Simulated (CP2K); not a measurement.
# Inner-shell spectrum of 2-methylfuran, part 2 of 2

Wanted: line positions and strengths at the C K edge of 2-methylfuran.

CP2K 2026.2; core excitations of 2-methylfuran by linear-response TDDFT with core-valence separation.

So far. Step 2 (Geometry): The optimisation converged. Bond lengths (Å): C1–C2 1.486, C2–C3 1.369, C2–O6 1.381, C3–C4 1.435, C4–C5 1.364, C5–O6 1.378, C–H 1.083 to 1.100.

## (4) GW2X correction, C K edge

Level of this step: core excitations by linear-response TDDFT with core-valence separation, all-electron GAPW, PBEh(45%), GW2X correction of the core level (CP2K).

Changed: GW2X switched on. The orbitals of the earlier run with this functional and basis are copied in, so most of the SCF is skipped.

File run.inp:

```
&GLOBAL
  PROJECT mol
  RUN_TYPE ENERGY
  PRINT_LEVEL LOW
  PREFERRED_DIAG_LIBRARY SCALAPACK
&END GLOBAL
&FORCE_EVAL
  &DFT
    BASIS_SET_FILE_NAME EMSL_BASIS_SETS
    POTENTIAL_FILE_NAME POTENTIAL
    AUTO_BASIS RI_XAS MEDIUM
    CHARGE 0
    &MGRID
      CUTOFF 300
      REL_CUTOFF 50
      NGRIDS 5
    &END MGRID
    &QS
      METHOD GAPW
    &END QS
    &POISSON
      PERIODIC NONE
      PSOLVER WAVELET
    &END POISSON
    &SCF
      SCF_GUESS RESTART
      EPS_SCF 1.0E-07
      MAX_SCF 60
    &END SCF
    &XC
      &XC_FUNCTIONAL
        &HYB_GGA_XC_PBEH
          _BETA 0.45
        &END HYB_GGA_XC_PBEH
      &END XC_FUNCTIONAL
      &HF
        FRACTION 0.45
        &MEMORY
          MAX_MEMORY 4800
        &END MEMORY
      &END HF
    &END XC
    &XAS_TDP
      &DONOR_STATES
        DEFINE_EXCITED BY_INDEX
        ATOM_LIST 1 2 3 4 5
        STATE_TYPES 1s 1s 1s 1s 1s
        N_SEARCH 6
        LOCALIZE
      &END DONOR_STATES
      TAMM_DANCOFF T
      N_EXCITED 30
      GRID C 150 200
      &KERNEL
        RI_REGION 3
        &XC_FUNCTIONAL
          &HYB_GGA_XC_PBEH
            _BETA 0.45
          &END HYB_GGA_XC_PBEH
        &END XC_FUNCTIONAL
        &EXACT_EXCHANGE
          FRACTION 0.45
        &END EXACT_EXCHANGE
      &END KERNEL
      &GW2X
      &END GW2X
    &END XAS_TDP
    &LOCALIZE
    &END LOCALIZE
  &END DFT
  &SUBSYS
    &CELL
      ABC 14 14 14
      PERIODIC NONE
    &END CELL
    &TOPOLOGY
      &CENTER_COORDINATES
      &END CENTER_COORDINATES
    &END TOPOLOGY
    &COORD
      C     1.908216    0.161928    0.158897
      C     0.432689    0.037224    0.033802
      C    -0.451355   -1.000201    0.163575
      C    -1.762155   -0.468521   -0.079082
      C    -1.593539    0.858798   -0.342747
      O    -0.257627    1.191715   -0.278164
      H     2.185946    0.872030    0.951781
      H     2.363714    0.518863   -0.776779
      H     2.343732   -0.814204    0.402714
      H    -0.195682   -2.026198    0.404835
      H    -2.705317   -1.003481   -0.059023
      H    -2.268623    1.672046   -0.579809
    &END COORD
    &KIND C
      BASIS_SET aug-cc-pVDZ
      POTENTIAL ALL
    &END KIND
    &KIND O
      BASIS_SET aug-cc-pVDZ
      POTENTIAL ALL
    &END KIND
    &KIND H
      BASIS_SET aug-cc-pVDZ
      POTENTIAL ALL
    &END KIND
  &END SUBSYS
&END FORCE_EVAL
```

The run is started by

```bash
> OMP_NUM_THREADS=2 cp2k.psmp -i run.inp -o run.out
```

Numbers of over 12 decimals in the logs are rounded to 6 here.

Output:

```text
 [... SCF ...]
 Total energy:                                              -269.085826
 [...]
  # Start of calculations for donor state of type 1s for atom   3 of kind C
    The following localized MO(s) have been associated with the donor state(s)
    based on the overlap with the components of a minimal STO basis:
                                             Spin   MO index     overlap(sum)
                                                1          6          0.97799
    The next best overlap for spin 1 is 0.00000 for MO with index    1
    Mulliken population analysis retricted to the associated MO(s) yields:
                                                  Spin  MO index     charge
                                                     1         6      0.976
    - GW2X correction for donor MO with spin  1 and MO index    6:
                             iteration                convergence (eV)
                                     1                       11.291646
                                     2                        1.861498
                                     3                        0.021107
                                     4                        0.000002
      Final GW2X shift for this donor MO (eV):   5.928696
    Calculations done:
    First singlet XAS excitation energy (eV):                288.081075
    Ionization potentials for XPS (GW2X):                    291.703480
  # Start of calculations for donor state of type 1s for atom   4 of kind C
    The following localized MO(s) have been associated with the donor state(s)
    based on the overlap with the components of a minimal STO basis:
                                             Spin   MO index     overlap(sum)
                                                1          5          0.98121
    The next best overlap for spin 1 is 0.00000 for MO with index    1
    Mulliken population analysis retricted to the associated MO(s) yields:
                                                  Spin  MO index     charge
                                                     1         5      0.980
    - GW2X correction for donor MO with spin  1 and MO index    5:
                             iteration                convergence (eV)
[...]
Final GW2X shift for this donor MO (eV):   5.975138
    Calculations done:
    First singlet XAS excitation energy (eV):                287.996374
    Ionization potentials for XPS (GW2X):                    291.846262
  # Computing the RI 3-center Exchange integrals for batch    2(/   3) of 1 atoms of kind: C
  # Start of calculations for donor state of type 1s for atom   5 of kind C
    The following localized MO(s) have been associated with the donor state(s)
    based on the overlap with the components of a minimal STO basis:
                                             Spin   MO index     overlap(sum)
[...]
The next best overlap for spin 1 is 0.00000 for MO with index    1
    Mulliken population analysis retricted to the associated MO(s) yields:
                                                  Spin  MO index     charge
[...]
- GW2X correction for donor MO with spin  1 and MO index    3:
                             iteration                convergence (eV)
[...]
Final GW2X shift for this donor MO (eV):   5.813290
    Calculations done:
    First singlet XAS excitation energy (eV):                288.569138
    Ionization potentials for XPS (GW2X):                    293.011111
  # Computing the RI 3-center Exchange integrals for batch    3(/   3) of 2 atoms of kind: C
  # Start of calculations for donor state of type 1s for atom   1 of kind C
    The following localized MO(s) have been associated with the donor state(s)
    based on the overlap with the components of a minimal STO basis:
                                             Spin   MO index     overlap(sum)
[...]
The next best overlap for spin 1 is 0.00000 for MO with index    1
    Mulliken population analysis retricted to the associated MO(s) yields:
                                                  Spin  MO index     charge
[...]
- GW2X correction for donor MO with spin  1 and MO index    4:
                             iteration                convergence (eV)
[...]
Final GW2X shift for this donor MO (eV):   6.423663
    Calculations done:
    First singlet XAS excitation energy (eV):                290.448514
    Ionization potentials for XPS (GW2X):                    292.492501
  # Start of calculations for donor state of type 1s for atom   2 of kind C
    The following localized MO(s) have been associated with the donor state(s)
    based on the overlap with the components of a minimal STO basis:
                                             Spin   MO index     overlap(sum)
                                                1          2          0.98737
    The next best overlap for spin 1 is 0.00000 for MO with index    1
    Mulliken population analysis retricted to the associated MO(s) yields:
                                                  Spin  MO index     charge
                                                     1         2      0.987
    - GW2X correction for donor MO with spin  1 and MO index    2:
                             iteration                convergence (eV)
[...]
3                        0.032273
                                     4                        0.000006
      Final GW2X shift for this donor MO (eV):   5.517312
    Calculations done:
    First singlet XAS excitation energy (eV):                288.470028
    Ionization potentials for XPS (GW2X):                    292.985776
  !===========================================================================!
  !     End of TDDFPT driven X-rays absorption spectroscopy calculations      !
  !===========================================================================!
 ENERGY| Total FORCE_EVAL ( QS ) energy [hartree]           -267.684898
```

Run time: 47 s. Hardware: 2 threads of Arm Neoverse V1, shared host; peak memory 2.3 GiB; 83 s of CPU time.

The closing ENERGY line (-267.685 Ha) differs from the SCF total energy (-269.086 Ha); it is printed after the GW2X step and isn't used here.

Against PBEh(45%) in aug-cc-pVDZ, the leading lines move by +6.43 eV (C1, to 290.45), +5.52 eV (C2, to 288.47), +5.93 eV (C3, to 288.08), +5.98 eV (C4, to 288.00) and +5.81 eV (C5, to 288.57).

| atom | GW2X shift (eV) | core ionisation energy (eV) | leading line (eV) | term value (eV) |
| --- | --- | --- | --- | --- |
| C1 | 6.42 | 292.49 | 290.45 | 2.04 |
| C2 | 5.52 | 292.99 | 288.47 | 4.52 |
| C3 | 5.93 | 291.70 | 288.08 | 3.62 |
| C4 | 5.98 | 291.85 | 288.00 | 3.85 |
| C5 | 5.81 | 293.01 | 288.57 | 4.44 |

## (5) Another basis, C K edge

Changed: basis from aug-cc-pVDZ to pc-2.

File run.inp:

```
&GLOBAL
  PROJECT mol
  RUN_TYPE ENERGY
  PRINT_LEVEL LOW
  PREFERRED_DIAG_LIBRARY SCALAPACK
&END GLOBAL
&FORCE_EVAL
  &DFT
    BASIS_SET_FILE_NAME EMSL_BASIS_SETS
    POTENTIAL_FILE_NAME POTENTIAL
    AUTO_BASIS RI_XAS MEDIUM
    CHARGE 0
    &MGRID
      CUTOFF 300
      REL_CUTOFF 50
      NGRIDS 5
    &END MGRID
    &QS
      METHOD GAPW
    &END QS
    &POISSON
      PERIODIC NONE
      PSOLVER WAVELET
    &END POISSON
    &SCF
      SCF_GUESS ATOMIC
      EPS_SCF 1.0E-07
      MAX_SCF 60
    &END SCF
    &XC
      &XC_FUNCTIONAL
        &HYB_GGA_XC_PBEH
          _BETA 0.45
        &END HYB_GGA_XC_PBEH
      &END XC_FUNCTIONAL
      &HF
        FRACTION 0.45
        &MEMORY
          MAX_MEMORY 4800
        &END MEMORY
      &END HF
    &END XC
    &XAS_TDP
      &DONOR_STATES
        DEFINE_EXCITED BY_INDEX
        ATOM_LIST 1 2 3 4 5
        STATE_TYPES 1s 1s 1s 1s 1s
        N_SEARCH 6
        LOCALIZE
      &END DONOR_STATES
      TAMM_DANCOFF T
      N_EXCITED 30
      GRID C 150 200
      &KERNEL
        RI_REGION 3
        &XC_FUNCTIONAL
          &HYB_GGA_XC_PBEH
            _BETA 0.45
          &END HYB_GGA_XC_PBEH
        &END XC_FUNCTIONAL
        &EXACT_EXCHANGE
          FRACTION 0.45
        &END EXACT_EXCHANGE
      &END KERNEL
    &END XAS_TDP
    &LOCALIZE
    &END LOCALIZE
  &END DFT
  &SUBSYS
    &CELL
      ABC 14 14 14
      PERIODIC NONE
    &END CELL
    &TOPOLOGY
      &CENTER_COORDINATES
      &END CENTER_COORDINATES
    &END TOPOLOGY
    &COORD
      C     1.908216    0.161928    0.158897
      C     0.432689    0.037224    0.033802
      C    -0.451355   -1.000201    0.163575
      C    -1.762155   -0.468521   -0.079082
      C    -1.593539    0.858798   -0.342747
      O    -0.257627    1.191715   -0.278164
      H     2.185946    0.872030    0.951781
      H     2.363714    0.518863   -0.776779
      H     2.343732   -0.814204    0.402714
      H    -0.195682   -2.026198    0.404835
      H    -2.705317   -1.003481   -0.059023
      H    -2.268623    1.672046   -0.579809
    &END COORD
    &KIND C
      BASIS_SET pc-2
      POTENTIAL ALL
    &END KIND
    &KIND O
      BASIS_SET pc-2
      POTENTIAL ALL
    &END KIND
    &KIND H
      BASIS_SET pc-2
      POTENTIAL ALL
    &END KIND
  &END SUBSYS
&END FORCE_EVAL
```

Output:

```text
 [... SCF ...]
 Total energy:                                              -269.151893
 [...]
  # Start of calculations for donor state of type 1s for atom   3 of kind C
    The following localized MO(s) have been associated with the donor state(s)
    based on the overlap with the components of a minimal STO basis:
                                             Spin   MO index     overlap(sum)
                                                1          6          0.99879
[...]
Mulliken population analysis retricted to the associated MO(s) yields:
                                                  Spin  MO index     charge
                                                     1         2      0.999
    Calculations done:
    First singlet XAS excitation energy (eV):                282.668315
  !===========================================================================!
  !     End of TDDFPT driven X-rays absorption spectroscopy calculations      !
  !===========================================================================!
 ENERGY| Total FORCE_EVAL ( QS ) energy [hartree]           -269.151893
```

Elapsed: 2.4 min, on 2 threads; peak memory 3.5 GiB; 4.4 min of CPU time.

Against PBEh(45%) in aug-cc-pVDZ, the leading lines move by -0.28 eV (C2, to 282.67), -0.29 eV (C3, to 281.86), -0.31 eV (C4, to 281.71) and -0.30 eV (C5, to 282.46); the strength of C2's goes from 0.0564 to 0.0595. For C1 the rule picks another line of the list in the two runs, so no shift is given. The next line of C2 over the strength cut lies 3.48 eV higher, against 2.95.

| atom | energy (eV) | states | strength, one atom |
| --- | --- | --- | --- |
| C1 (bonded to C and 3 H) | 283.75 | 1 | 0.0047 |
|  | 284.08 | 1 | 0.0068 |
|  | 284.70 | 1 | 0.0323 |
|  | 285.31 | 1 | 0.0310 |
| C2 (bonded to 2 C and O) | 282.67 | 1 | 0.0595 |
|  | 286.15 | 1 | 0.0097 |
|  | 286.58 | 1 | 0.0027 |
|  | 286.68 | 1 | 0.0225 |
| C3 (bonded to 2 C and H) | 281.86 | 1 | 0.0459 |
|  | 283.94 | 1 | 0.0094 |
|  | 284.07 | 1 | 0.0147 |
|  | 285.23 | 1 | 0.0023 |
| C4 (bonded to 2 C and H) | 281.71 | 1 | 0.0492 |
|  | 284.20 | 2 | 0.0245 |
|  | 286.70 | 1 | 0.0055 |
|  | 287.45 | 1 | 0.0096 |
| C5 (bonded to C, O and H) | 282.46 | 1 | 0.0555 |
|  | 285.52 | 1 | 0.0249 |
|  | 286.16 | 1 | 0.0183 |
|  | 286.44 | 1 | 0.0018 |

## (6) Another input, C K edge

In this try the input is made faulty on purpose, to show what that does.

File run.inp:

```
&GLOBAL
  PROJECT mol
  RUN_TYPE ENERGY
  PRINT_LEVEL LOW
  PREFERRED_DIAG_LIBRARY SCALAPACK
&END GLOBAL
&FORCE_EVAL
  &DFT
    BASIS_SET_FILE_NAME EMSL_BASIS_SETS
    POTENTIAL_FILE_NAME POTENTIAL
    AUTO_BASIS RI_XAS MEDIUM
    CHARGE 0
    &MGRID
      CUTOFF 300
      REL_CUTOFF 50
      NGRIDS 5
    &END MGRID
    &QS
      METHOD GAPW
    &END QS
    &POISSON
      PERIODIC NONE
      PSOLVER WAVELET
    &END POISSON
    &SCF
      SCF_GUESS RESTART
      EPS_SCF 1.0E-07
      MAX_SCF 60
    &END SCF
    &XC
      &XC_FUNCTIONAL
        &HYB_GGA_XC_PBEH
          _BETA 0.45
        &END HYB_GGA_XC_PBEH
      &END XC_FUNCTIONAL
      &HF
        FRACTION 0.45
        &MEMORY
          MAX_MEMORY 4800
        &END MEMORY
      &END HF
    &END XC
    &XAS_TDP
      &DONOR_STATES
        DEFINE_EXCITED BY_INDEX
        ATOM_LIST 1 2 3 4 5
        STATE_TYPES 1s 1s 1s 1s 1s
        N_SEARCH 6
        LOCALIZE
      &END DONOR_STATES
      TAMM_DANCOFF T
      N_EXCITED 2
      GRID C 150 200
      &KERNEL
        RI_REGION 3
        &XC_FUNCTIONAL
          &HYB_GGA_XC_PBEH
            _BETA 0.45
          &END HYB_GGA_XC_PBEH
        &END XC_FUNCTIONAL
        &EXACT_EXCHANGE
          FRACTION 0.45
        &END EXACT_EXCHANGE
      &END KERNEL
    &END XAS_TDP
    &LOCALIZE
    &END LOCALIZE
  &END DFT
  &SUBSYS
    &CELL
      ABC 14 14 14
      PERIODIC NONE
    &END CELL
    &TOPOLOGY
      &CENTER_COORDINATES
      &END CENTER_COORDINATES
    &END TOPOLOGY
    &COORD
      C     1.908216    0.161928    0.158897
      C     0.432689    0.037224    0.033802
      C    -0.451355   -1.000201    0.163575
      C    -1.762155   -0.468521   -0.079082
      C    -1.593539    0.858798   -0.342747
      O    -0.257627    1.191715   -0.278164
      H     2.185946    0.872030    0.951781
      H     2.363714    0.518863   -0.776779
      H     2.343732   -0.814204    0.402714
      H    -0.195682   -2.026198    0.404835
      H    -2.705317   -1.003481   -0.059023
      H    -2.268623    1.672046   -0.579809
    &END COORD
    &KIND C
      BASIS_SET aug-cc-pVDZ
      POTENTIAL ALL
    &END KIND
    &KIND O
      BASIS_SET aug-cc-pVDZ
      POTENTIAL ALL
    &END KIND
    &KIND H
      BASIS_SET aug-cc-pVDZ
      POTENTIAL ALL
    &END KIND
  &END SUBSYS
&END FORCE_EVAL
```

Output:

```text
 [... SCF ...]
 Total energy:                                              -269.085826
 [...]
  # Start of calculations for donor state of type 1s for atom   3 of kind C
    The following localized MO(s) have been associated with the donor state(s)
    based on the overlap with the components of a minimal STO basis:
                                             Spin   MO index     overlap(sum)
                                                1          6          0.97799
[...]
Mulliken population analysis retricted to the associated MO(s) yields:
                                                  Spin  MO index     charge
                                                     1         2      0.987
    Calculations done:
    First singlet XAS excitation energy (eV):                282.952716
  !===========================================================================!
  !     End of TDDFPT driven X-rays absorption spectroscopy calculations      !
  !===========================================================================!
 ENERGY| Total FORCE_EVAL ( QS ) energy [hartree]           -269.085826
```

Wall time 42 s (2 threads); peak memory 2.2 GiB; 75 s of CPU time.

The input has a fault: far too few excited states. Against PBEh(45%) in aug-cc-pVDZ, the leading lines stay where they were.

| atom | energy (eV) | states | strength, one atom |
| --- | --- | --- | --- |
| C1 (bonded to C and 3 H) | 284.02 | 2 | 0.0095 |
| C2 (bonded to 2 C and O) | 282.95 | 1 | 0.0564 |
|  | 285.90 | 1 | 0.0024 |
| C3 (bonded to 2 C and H) | 282.15 | 1 | 0.0437 |
|  | 284.00 | 1 | 0.0083 |
| C4 (bonded to 2 C and H) | 282.02 | 1 | 0.0469 |
|  | 284.13 | 1 | 0.0092 |
| C5 (bonded to C, O and H) | 282.76 | 1 | 0.0528 |
|  | 285.42 | 1 | 0.0141 |

## (7) The C K edge level by level

| level | exact exchange (%) | C1 (eV) | C2 (eV) | C3 (eV) | C4 (eV) | C5 (eV) |
| --- | --- | --- | --- | --- | --- | --- |
| PBEh(45%) | 45 | 284.02 | 282.95 | 282.15 | 282.02 | 282.76 |
| PBEh(45%) + GW2X | 45 | 290.45 | 288.47 | 288.08 | 288.00 | 288.57 |

Leading lines.

## (8) Summary of results

```json
{"C 1s ionisation energy, PBEh(45%) + GW2X": "C1 292.49, C2 292.99, C3 291.70, C4 291.85 and C5 293.01 eV", "C K edge, leading lines, PBEh(45%) + GW2X": "C1 290.45 eV, C2 288.47 eV, C3 288.08 eV, C4 288.00 eV and C5 288.57 eV"}
```

**Reading.** At PBEh(45%) + GW2X the leading lines run from C4 (bonded to 2 C and H) to C1 (bonded to C and 3 H) over 2.45 eV. Not shown: PBE at the C K edge, which gave a spurious low root or one that runs against the share of exact exchange. Lines are vertical, at one geometry, with no vibrational structure. GW2X ionisation energies and lines can be off by 1 to 2 eV either way, and a good line position may hide errors that cancel. These values hold no scalar relativity, about 0.1 eV for C 1s. Rydberg lines, and the discretised continuum above threshold, depend on the basis and the box.

[Banner, clock and machine lines of the logs are left out without a mark of their own.]

[Logs are printed without paths, hosts, clocks, repeated set-up lines and the standing remarks that a program may print on its own settings, such as how far it seeks lower states.]

[Hosts, paths, dates, database ids (printed as entryN), source tags and the programs' standing remarks are cut or masked in the printed files.]
